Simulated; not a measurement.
## NaF (model cell, started as zinc blende): phonon inputs changed

Wanted: the effect of changed and faulty phonon settings on NaF (model cell, started as zinc blende).

Calculated with an electronic-structure code; DFT PBEsol, scalar-relativistic, plane waves, PAW; PAW set soft_1.

The structure was built from a prototype and need not be the compound's stable phase.

## Step 1: Set-up

It takes space group F-43m (No. 216, cubic). Conventional cell: a = 5.090 Å, b = 5.090 Å, c = 5.090 Å, α = 90.00°, β = 90.00°, γ = 90.00°. Nearest to Na lie 4 F at 2.20 Å. F has 4 Na at 2.20 Å nearest. Farther neighbours and most contacts between anions are not listed.

Structure file:

```cif
data_structure
_symmetry_space_group_name_H-M 'F-43m'
_symmetry_Int_Tables_number 216
_cell_length_a 5.0905
_cell_length_b 5.0905
_cell_length_c 5.0905
_cell_angle_alpha 90.000
_cell_angle_beta 90.000
_cell_angle_gamma 90.000
_cell_volume 131.91
loop_
_atom_site_label
_atom_site_type_symbol
_atom_site_symmetry_multiplicity
_atom_site_Wyckoff_symbol
_atom_site_fract_x
_atom_site_fract_y
_atom_site_fract_z
_atom_site_occupancy
Na1 Na 4 a 0.00000 0.00000 0.00000 1
F1 F 4 d 0.25000 0.25000 0.75000 1
```

## Step 2: Linear response at the zone centre

The cell comes from relaxations at this level that are not shown. The zone centre comes first: it holds the modes that light can see, as far as symmetry allows. The response to a homogeneous field gives the Born charges and the dielectric tensor, and its change with displacement the Raman tensors.

Contents of input.yaml:

```yaml
crystal:
  lattice:
    - [0.0, 2.545237143, 2.545237143]
    - [2.545237143, 0.0, 2.545237143]
    - [2.545237143, 2.545237143, 0.0]
  atoms:
    - { symbol: Na, position: [0.0, 0.0, 0.0] }
    - { symbol: F, position: [0.25, 0.25, 0.25] }
kpoints:
  mp_grid: { grid: [8, 8, 8] }
hamiltonian:
  xc: pbesol
  pseudopotentials: { kind: paw, paw: { folder: soft_1 }, xc_functional: pbe }
scf:
  occupations: { method: fixed }
output:
  eigenvalues: true
phonons:
  method: dfpt
  dielectric: true
  rigid_motions: translations
  raman: true
```

Run with:

```bash
$ dft run input.yaml --threads 4 --pin off --max-ram 10240MiB --backend cpu --events-out ev --progress --plain --runs-dir out
```

Numbers of over 12 decimals in the logs are rounded to 6 here.

Output:

```text
Engine: dft, x86_64-unknown-linux-gnu
Pseudopotentials: kind: paw
Pseudopotential: Na, paw, valence charge 9, recommended cutoff 420 eV (normal), soft_1/Na.paw
Pseudopotential: F, paw, valence charge 7, recommended cutoff 420 eV (normal), soft_1/F.paw
Functional definition: PBEsol
  exchange = pbesol_x
  correlation = pbesol_c
Crystal: 2 atoms, lattice volume = 32.977 Å³
Basis set: ecut = 420 eV, 645 PW (Γ), exchange–correlation on 50×50×50 points (8 copies of the dense FFT grid, shifted against one another)
Bands: 12, of which v1, the nominal top of the filled ones, is band 8 counted from 1 (7 counted from 0)
Symmetry: 24 space group operations
k-points: 95 of 512 (irreducible under 4 space group operations, time reversal used)
Non-local potential: Na, projectors of the file, l = 0: 3, l = 1: 2, l = 2: 1
Non-local potential: F, projectors of the file, l = 0: 2, l = 1: 2, l = 2: 1
PAW form: soft (Blöchl's): semilocal exchange-correlation on the pseudo side does not see the compensation charge
PAW frozen core: Na, regenerated for the run's functional, and the local potential with it (the file was generated under x = pbe(κ = 0.804, μ = 0.219515), c = pbe(β = 0.066725))
PAW frozen core: F, regenerated for the run's functional, and the local potential with it (the file was generated under x = pbe(κ = 0.804, μ = 0.219515), c = pbe(β = 0.066725))
PAW one-centre angular grid: Na, 110 points (default); XC on 64 Gauss nodes
PAW one-centre angular grid: F, 110 points (default); XC on 64 Gauss nodes
Initial density: superposition of atomic densities (chi_scale 0.1, normalization cell, long waves kept (reshape's long-wave potential 0.00 eV rms))
Initial wavefunctions: pseudopotential atomic-orbital guess
Functional: x = pbesol(κ = 0.804, μ = 0.123457), c = pbesol(β = 0.046)
SCF iter   1: F=—  HF=-2281.390584 eV  |F-HF|=—  |Δ(HF+E_count)|=         —  Δρ=1.82e-1  dr2=7.82e0  ethr=3.10e-3  ⟨swp⟩=4.9  Hψ=6380  notcnv=0  defer=179
preconditioner: auto → none  [insulator: Δε(μ)=2.422 eV  Ē_g=11.168 eV  n_scr=8 (ndim 8)  ℏωp=15.8 eV  f_vac=0.000  ε∞_Penn≈3.0]
SCF iter   2: F=—  HF=-2279.448334 eV  |F-HF|=—  |Δ(HF+E_count)|=    1.94e0  Δρ=1.12e-1  dr2=2.61e0  ethr=3.10e-3  ⟨swp⟩=3.3  Hψ=3335  notcnv=0  defer=176
SCF iter   3: F=—  HF=-2278.713510 eV  |F-HF|=—  |Δ(HF+E_count)|=   7.35e-1  Δρ=1.84e-2  dr2=1.23e-1  ethr=3.10e-3  ⟨swp⟩=2.1  Hψ=1969  notcnv=0  defer=134
SCF iter   4: F=—  HF=-2278.713049 eV  |F-HF|=—  |Δ(HF+E_count)|=   4.61e-4  Δρ=4.36e-3  dr2=4.46e-3  ethr=7.68e-4  ⟨swp⟩=2.4  Hψ=2093  notcnv=0  defer=188
SCF iter   5: F=—  HF=-2278.717153 eV  |F-HF|=—  |Δ(HF+E_count)|=   4.10e-3  Δρ=1.51e-3  dr2=6.73e-4  ethr=2.79e-5  ⟨swp⟩=3.0  Hψ=2276  notcnv=0  defer=190
SCF iter   6: F=—  HF=-2278.717070 eV  |F-HF|=—  |Δ(HF+E_count)|=   8.24e-5  Δρ=3.50e-4  dr2=4.83e-5  ethr=4.20e-6  ⟨swp⟩=2.0  Hψ=1611  notcnv=0  defer=188
SCF iter   7: F=—  HF=-2278.717095 eV  |F-HF|=—  |Δ(HF+E_count)|=   2.47e-5  Δρ=6.87e-5  dr2=1.62e-6  ethr=3.02e-7  ⟨swp⟩=2.3  Hψ=1794  notcnv=0  defer=188
SCF iter   8: F=—  HF=-2278.717095 eV  |F-HF|=—  |Δ(HF+E_count)|=   4.72e-7  Δρ=1.90e-5  dr2=1.24e-7  ethr=1.01e-8  ⟨swp⟩=2.2  Hψ=1379  notcnv=0  defer=4
SCF iter   9: F=—  HF=-2278.717094 eV  |F-HF|=—  |Δ(HF+E_count)|=   2.95e-8  Δρ=1.18e-6  dr2=4.74e-10  ethr=7.74e-10  ⟨swp⟩=2.0  Hψ=1423  notcnv=0  defer=4
SCF iter  10: F=-2278.717094 eV  HF=-2278.717094 eV  |F-HF|=4.55e-13  |Δ(HF+E_count)|=  5.05e-11  Δρ=3.65e-8  dr2=2.05e-13  ethr=1.00e-12  ⟨swp⟩=8.4  Hψ=6905  notcnv=0
SCF 1 converged in 10 iterations: F = -2278.717094 eV  dr2 = 2.05e-13
  greatest PAW one-centre occupation: 0.999 electrons in one spin orbital (limit 2), on the Na atom at site 0 (counted from 0), in its partial waves of l = 0
DFPT response loops at Γ: preconditioner auto → none (the input reference at scf.mixing.eps_inf says where Resta's filter doesn't serve); β = 0.50; Broyden in place of MSR1
── the response to a field inside a basis, on 8×8×8 k-points: an SCF that follows is theirs, and a resumed run solves both again ──
Bands: 9, of which v1, the nominal top of the filled ones, is band 8 counted from 1 (7 counted from 0)
k-points: 60 of 512 (irreducible under 6 space group operations, time reversal used)
Initial density: handed on by an earlier stage of this run
Initial wavefunctions: pseudopotential atomic-orbital guess (no wavefunctions were taken with the density)
Eigensolver: Dense (60 Hₖ)
SCF iter   1: F=—  HF=-2278.717382 eV  |F-HF|=—  |Δ(HF+E_count)|=         —  Δρ=4.10e-4  dr2=8.91e-6  ethr=1.00e-1
preconditioner: auto → none  [insulator: Δε(μ)=5.642 eV  Ē_g=19.811 eV  n_scr=8 (ndim 8)  ℏωp=24.2 eV  f_vac=0.332  ε∞_Penn≈2.5]
SCF iter   2: F=—  HF=-2278.717383 eV  |F-HF|=—  |Δ(HF+E_count)|=   1.20e-6  Δρ=1.61e-4  dr2=3.32e-6  ethr=5.57e-8
SCF iter   3: F=—  HF=-2278.717383 eV  |F-HF|=—  |Δ(HF+E_count)|=   5.21e-7  Δρ=9.87e-5  dr2=6.63e-7  ethr=2.08e-8
SCF iter   4: F=—  HF=-2278.717383 eV  |F-HF|=—  |Δ(HF+E_count)|=   1.19e-7  Δρ=6.20e-6  dr2=4.53e-9  ethr=4.14e-9
SCF iter   5: F=-2278.717383 eV  HF=-2278.717383 eV  |F-HF|=6.14e-11  |Δ(HF+E_count)|=   6.17e-9  Δρ=7.79e-7  dr2=8.98e-11  ethr=2.83e-11
SCF 1 converged in 5 iterations: F = -2278.717383 eV  dr2 = 8.98e-11
DFPT response loops at Γ: mixed as the last ones told, above
DFPT response loops at Γ: mixed as the last ones told, above
DFPT response loops at Γ: mixed as the last ones told, above
SCF converged after 10 iterations
Free energy (F): -2278.717094 eV
Harris-Foulkes:  -2278.717094 eV  (|F-HF|=4.55e-13)
Internal energy: -2278.717094 eV  (E = F + TS)
E sigma→0 (E₀):  -2278.717094 eV
Fermi energy:    -1.237912 eV
--- Per-component energies (eV) ---
  E_band       = -264.694271
  E_kinetic    = 311.824710
  E_local      = -2126.246086  (includes V_loc(G=0)·N_el)
  E_nonlocal   = 366.432172
  E_hartree    = 749.674393
  E_xc         = -113.177382
  E_vxc        = -146.135376  (∫ρ·V_xc dr)
  E_paw        = -481.398083  (= ΣΔE_a)
  E_vpaw       = -169.919100  (= ΣTr[D̂ρ^β])
  E_aug_tail   = 0.000610  (compensation charges beyond the density's cutoff)
  E_ewald      = -985.924566
  E_core_change = 0.097136  (= ΣΔE_core)
  E_smearing   = -0.000000  (= −TS)
  E_closure    = 0.000000  (closes the sum)
  Σ components = -2278.717094   (vs F -2278.717094, Δ=0.00e0)
--- Band table (eV; the first three rows and the last of 95) ---
  k-point 0: bands = [... 4 lower, -19.8328, -1.2379, -1.2379, -1.2379, 4.2941, 17.8667, 17.8667, 17.8667]
  k-point 1: bands = [... 4 lower, -19.6459, -1.3968, -1.2434, -1.2434, 4.7113, 16.0205, 17.4755, 17.4755]
  k-point 2: bands = [... 4 lower, -19.4292, -1.7181, -1.2567, -1.2567, 5.7857, 13.4664, 16.6389, 16.6389]
  k-point 94: bands = [... 4 lower, -19.1045, -1.7139, -1.6916, -1.4327, 9.2542, 10.7307, 13.2079, 13.5232]
--- Phonons (Γ-DFPT): 2 representative perturbations + reference, on 95 of 512 k-points (Σ response iterations 7) ---
  k mesh reduced under 4 symmetry operations, with k and −k counted as one. Each operation leaves every solved perturbation unchanged. A smaller set is not considered because the run solves the response to a homogeneous field
  ASR residual: 5.182e-4 → 0.000e0 eV/Å²; symmetrization residual: 1.591e-6 eV/Å²
  ASR residual per site (eV/Å²): 5.18e-4 2.82e-4
  Γ frequencies (cm⁻¹): 0.00 0.00 0.00 278.53 278.53 278.53
  ε∞ (high-frequency dielectric tensor):
        1.712614    -0.000000     0.000000
       -0.000000     1.712614     0.000000
        0.000000    -0.000000     1.712614
  ε⁰ (static dielectric tensor: ions relaxed, cell fixed):
        3.462928    -0.000000     0.000000
       -0.000000     3.462928     0.000000
        0.000000     0.000000     3.462928
  ε⁰ − ε∞ (ionic part):
        1.750314    -0.000000     0.000000
       -0.000000     1.750314     0.000000
        0.000000     0.000000     1.750314
  softest optical mode at Γ: 278.53 cm⁻¹; the repairs (sum rule, projections) moved no ω² at Γ by more than (2.50 cm⁻¹)²
  Born effective charges Z* (e; rows j = field, columns β = displacement):
    site 0:
         0.97295   -0.00000    0.00000
        -0.00000    0.97295   -0.00000
         0.00000   -0.00000    0.97295
    site 1:
        -0.97295    0.00000   -0.00000
         0.00000   -0.97295    0.00000
        -0.00000    0.00000   -0.97295
  Z* charge neutrality: 4.357e-5 e pre-enforcement
  k-mesh period / interband length: 28.8 Å / 0.82 Å = 34.98 at k = (0.0000, 0.0000, 0.0000), direct gap 5.532 eV — 14 or more, which is no proof of convergence
  Raman tensors (in the event stream and the table raman_tensors.tsv): an entry may err by 1.4e-3 Å², one of the second-order susceptibility by 5.2e-3 pm/V (basis, points and sum rule); their sum over the sites missed zero by 5.995e-5 Å² ahead of its enforcement
  optical modes at Γ without the LO–TO term, one row a degenerate level:
      ω (cm⁻¹)  modes    IR ((D/Å)²/amu)  static Raman (Å⁴/amu)  depolarisation
        278.53      3             6.2985                 0.2271           0.750
  optical modes at Γ + LO–TO along q̂ = [1.0000, 0.0000, 0.0000]:
      ω (cm⁻¹)  modes    IR ((D/Å)²/amu)  static Raman (Å⁴/amu)  depolarisation
        278.53      2             4.1990                 0.1514           0.750
        396.06      1             2.0995                 0.0106           0.750
  optical modes at Γ + LO–TO along q̂ = [0.0000, 1.0000, 0.0000]:
      ω (cm⁻¹)  modes    IR ((D/Å)²/amu)  static Raman (Å⁴/amu)  depolarisation
        278.53      2             4.1990                 0.1514           0.750
        396.06      1             2.0995                 0.0106           0.750
  optical modes at Γ + LO–TO along q̂ = [0.0000, 0.0000, 1.0000]:
      ω (cm⁻¹)  modes    IR ((D/Å)²/amu)  static Raman (Å⁴/amu)  depolarisation
        278.53      2             4.1990                 0.1514           0.750
        396.06      1             2.0995                 0.0106           0.750
```

Wall time 26 s (4 threads of Intel Xeon Platinum 8488C (Sapphire Rapids), shared host); peak memory 0.7 GiB; 94 s of CPU time.

In the SCF lines HF is the Harris–Foulkes energy and dr2 the Hartree energy of the density residual, in eV; the loop may stop once dr2 is under the threshold and the program's other checks hold. Hψ counts applications of the Hamiltonian.

This step gave:

| Property | Result |
| --- | --- |
| gap on the k-mesh | 5.532 eV |
| volume per atom | 16.49 Å³ |
| sum-rule residual before enforcement | 5.18e-4 eV/Å² |
| miss of the charge sum rule | 4.36e-5 e |
| point group | -43m |
| highest optical mode at the zone centre (no LO-TO term) | 278.5 cm⁻¹ |
| lowest optical zone-centre mode | 278.5 cm⁻¹ |
| mean high-frequency dielectric constant | 1.713 |
| largest Born charge (third of the trace) | 0.9729 e |
| mean static dielectric constant | 3.463 |
| top of the zone-centre spectrum with the field | 396.1 cm⁻¹ |

Without the LO-TO term. Patterns of degenerate modes are one choice out of their space. Modes at Γ, with each element's share of the kinetic energy:

```csv
mode,frequency (cm⁻¹),symmetry,Na %,F %
1,0.0,acoustic,55,45
2,0.0,acoustic,55,45
3,0.0,acoustic,55,45
4,278.5,T2,45,55
5,278.5,T2,45,55
6,278.5,T2,45,55
```

Displacements in mode 6 (278.5 cm⁻¹), the largest set to 1:
```
Na1  0.00  0.57 -0.83
F2   0.00 -0.69  1.00
```

Before it was imposed, the acoustic sum rule was missed by 5.2e-4 eV/Å² and the charge sum rule by 4.4e-5 e. Small misses are needed for a sound result but don't prove that mesh and cutoff are converged. The lowest optical mode is real, 279 cm⁻¹.

## Step 3: Response at finite wavevector

Stability and thermal properties need the whole zone. Linear response on a 4×4×4 q mesh gives force constants as far as a supercell of that size would, and the tensors from the zone-centre run are typed in so that the long-range dipole term is interpolated apart.

input.yaml, the sections that differ from step 2:

```yaml
phonons:
  method: dfpt
  qmesh: [4, 4, 4]
  temperatures: { t_max: 1000, t_step: 50 }
  qpath:
    path:
      - [[0.0, 0.0, 0.0], [-0.5, -0.5, 0.0], [-0.375, -0.375, 0.25]]
      - [[-0.375, 0.0, 0.375], [0.0, 0.0, 0.0], [0.0, 0.0, 0.5], [-0.5, -0.25, 0.25], [-0.5, -0.5, 0.0]]
    npoints: 10
  non_analytic_term:
    high_frequency_dielectric_tensor: [[1.7126, 0.0, 0.0], [0.0, 1.7126, 0.0], [0.0, 0.0, 1.7126]]
    born_effective_charges:
      - { species: Na, tensor: [[0.9729, 0.0, 0.0], [0.0, 0.9729, 0.0], [0.0, 0.0, 0.9729]] }
      - { species: F, tensor: [[-0.9729, 0.0, 0.0], [0.0, -0.9729, 0.0], [0.0, 0.0, -0.9729]] }
    source: "zone-centre run at this cell"
# crystal, kpoints, hamiltonian, scf, output: as in step 2
```

Output:

```text
Warning: phonons: the dynamical matrix that this run interpolates holds no multipole term above the dipole-dipole one, and a site of this crystal is no centre of inversion, so its interpolated transverse optical and acoustic branches and sound speeds can stay off near Gamma, and the density of states and the thermodynamics with them. What a run solves at a wave vector of phonons.qpoints, Gamma apart, where the deck admits one, is free of this, and under fd what a larger phonons.supercell samples
[...]
Crystal: 2 atoms, lattice volume = 32.977 Å³
Basis set: ecut = 420 eV, 645 PW (Γ), exchange–correlation on 50×50×50 points (8 copies of the dense FFT grid, shifted against one another)
Bands: 12, of which v1, the nominal top of the filled ones, is band 8 counted from 1 (7 counted from 0)
Symmetry: 24 space group operations
k-points: 29 of 512 (time reversal used)
[...]
SCF iter   1: F=—  HF=-2281.390583 eV  |F-HF|=—  |Δ(HF+E_count)|=         —  Δρ=1.82e-1  dr2=7.82e0  ethr=3.10e-3  ⟨swp⟩=4.9  Hψ=1947  notcnv=0  defer=53
[...]
SCF iter  10: F=-2278.717094 eV  HF=-2278.717094 eV  |F-HF|=9.09e-13  |Δ(HF+E_count)|=  4.91e-11  Δρ=3.77e-8  dr2=2.19e-13  ethr=1.00e-12  ⟨swp⟩=7.1  Hψ=2332  notcnv=0
SCF 1 converged in 10 iterations: F = -2278.717094 eV  dr2 = 2.19e-13
[...]
NSCF: frozen V_eff on 29 k-points
[...]
DFPT response loops at q = (0, 0, 0) (fractional): preconditioner auto → none (the input reference at scf.mixing.eps_inf says where Resta's filter doesn't serve); β = 0.50; Broyden in place of MSR1
[...]
SCF converged after 10 iterations
Free energy (F): -2278.717094 eV
[...]
Internal energy: -2278.717094 eV  (E = F + TS)
E sigma→0 (E₀):  -2278.717094 eV
Fermi energy:    -1.237912 eV
[...]
--- Band table (eV; the first three rows and the last of 29) ---
  k-point 0: bands = [... 4 lower, -19.8328, -1.2379, -1.2379, -1.2379, 4.2941, 17.8667, 17.8667, 17.8667]
  k-point 1: bands = [... 4 lower, -19.6459, -1.3968, -1.2434, -1.2434, 4.7113, 16.0205, 17.4755, 17.4755]
  k-point 2: bands = [... 4 lower, -19.4292, -1.7181, -1.2567, -1.2567, 5.7857, 13.4664, 16.6389, 16.6389]
  k-point 28: bands = [... 4 lower, -19.1045, -1.7139, -1.6916, -1.4327, 9.2542, 10.7307, 13.2079, 13.5232]
--- Phonons (Γ-DFPT): 2 representative perturbations + reference (Σ response iterations 7) ---
  ASR residual: 5.213e-4 → 0.000e0 eV/Å²; symmetrization residual: 1.533e-6 eV/Å²
  ASR residual per site (eV/Å²): 5.21e-4 2.81e-4
  Γ frequencies (cm⁻¹): 0.00 0.00 0.00 278.53 278.53 278.53
--- Phonons (arbitrary-q DFPT): 8 irreducible q on the 4×4×4 mesh ---
  q = [0.0000, 0.0000, 0.0000] (star 1, of the zone-centre solve; hermiticity 1.03e-6, symmetrization 4.64e-13): -0.00 0.00 0.00 278.53 278.53 278.53
  q = [0.0000, 0.0000, 0.2500] (star 8, 2 solved perturbations on 288 of 512 k-point pairs; hermiticity 6.81e-7, symmetrization 5.09e-13): 44.44 44.44 150.77 279.18 279.18 366.13
[...]
q = [0.0000, 0.2500, 0.2500] (star 6, 4 solved perturbations in 528 linear systems a pass and spin channel, the states on 164 of 512 k-point pairs; hermiticity 5.14e-7, symmetrization 4.54e-13): 81.00 81.00 137.43 281.16 281.16 363.89
[...]
sum rule: each row above includes the acoustic sum rule's correction from the zone centre's row sums; it moved no ω² by more than (2.48 cm⁻¹)²
  mesh force constants: q→R imaginary residual 1.55e-18; ASR residual 5.213e-4 → 0.000e0 eV/Å²; symmetrization residual 1.443e-15 eV/Å²
  interpolated dispersion: 63 rows × 6 modes
  density of states and harmonic sums: on the 24×24×24 q-mesh, interpolated from the force constants of a 4×4×4 supercell (with the dipole–dipole term of supplied tensors)
  largest difference from the sums on the solved wave vectors: F 8.89e-3 eV, S 1.29e-5 and C_V 4.00e-6 eV/K
  zero-point energy: 0.079790 eV/cell   skipped modes (ω ≤ 0): 3   left out of the sums: 3.62e-5 of the cell's modes: C_V's classical limit lies that fraction below 3 k_B per atom; for a crystal, a wire or a layer, F and S can be off by more, and a phonons.interpolated_qmesh denser along its periods is the remedy for the sampling
```

It took 39 s on 4 threads; peak memory 0.84 GiB; 2.4 min of CPU time.

Numbers from this step:

- sum-rule residual before enforcement: 5.21e-4 eV/Å²
- lowest frequency on the path: 0 cm⁻¹
- highest frequency on the path or at a solved wavevector: 396.1 cm⁻¹
- mean frequency: 214.5 cm⁻¹
- Debye temperature (second moment): 433 K
- logarithmic mean frequency: 188.4 cm⁻¹
- lowest mode on the q mesh (acoustic modes at Γ apart): 44.44 cm⁻¹
- zero-point energy per atom: 39.89 meV
- heat capacity at 300 K: 22.56 J/(mol atoms K)
- vibrational entropy at 300 K: 28.71 J/(mol atoms K)

Frequencies (cm⁻¹) solved at each irreducible wavevector; negative means imaginary. Frequencies by wavevector, by row:

```csv
q in reciprocal lattice units,star,mode 1,mode 2,mode 3,mode 4,mode 5,mode 6
0 0 0,1,0,0,0,278.5,278.5,278.5
0 0 0.25,8,44.4,44.4,150.8,279.2,279.2,366.1
0 0 -0.5,4,63,63,271.3,279.8,279.8,288.1
0 0.25 0.25,6,81,81,137.4,281.2,281.2,363.9
0 0.25 -0.5,24,95.7,142.8,221.7,280.8,284.6,299.9
0 0.25 -0.25,12,67.4,151.8,188.4,278.9,288,318.2
0 -0.5 -0.5,3,120,120,262.2,276.5,281.7,281.7
0.25 -0.5 -0.25,6,154,161.8,232.5,253.2,284.6,288.3
```

Symmetry leaves 8 wavevectors to solve. The lowest mode among them, the acoustic zeros apart, lies at q = (0, 0, 0.25) and is real, 44.4 cm⁻¹.

## Step 4: Test: finite displacements in the unit cell alone

The change under test: finite displacements in the unit cell alone. Against the base run the input also has no typed dielectric and Born tensors and a cap on SCF iterations.

This step: DFT PBEsol, scalar-relativistic, plane waves, PAW.

input.yaml, the sections that differ from step 3:

```yaml
scf:
  occupations: { method: fixed }
  max_iter: 60
phonons:
  method: fd
# crystal, kpoints, hamiltonian, output: as in step 3
```

Output:

```text
Error: invalid value for `phonons.supercell`: required by the finite-displacement method on a deck with neither qmesh nor qpoints — the diagonal repeat sets the real-space truncation of the force constants; set supercell: [n1, n2, n3], or qmesh: [n1, n2, n3] to solve the wavevectors of that mesh each in its own smallest supercell, or method: dfpt for the supercell-free response
```

Wall time 0.04 s (4 threads); peak memory 0.052 GiB.

The input was rejected at the start.

The program's message: “Error: invalid value for `phonons.supercell`: required by the finite-displacement method on a deck with neither qmesh nor qpoints — the diagonal repeat sets the real-space truncation of the force cons …”

The fault put into the input: finite displacements without a supercell.

(Continued in part 2 of 2.)

[Logs are printed without paths, hosts, clocks, repeated set-up lines and the standing remarks that a program may print on its own settings, such as how far it seeks lower states.]

[Hosts, paths, dates, database ids (printed as entryN), source tags and the programs' standing remarks are cut or masked in the printed files.]
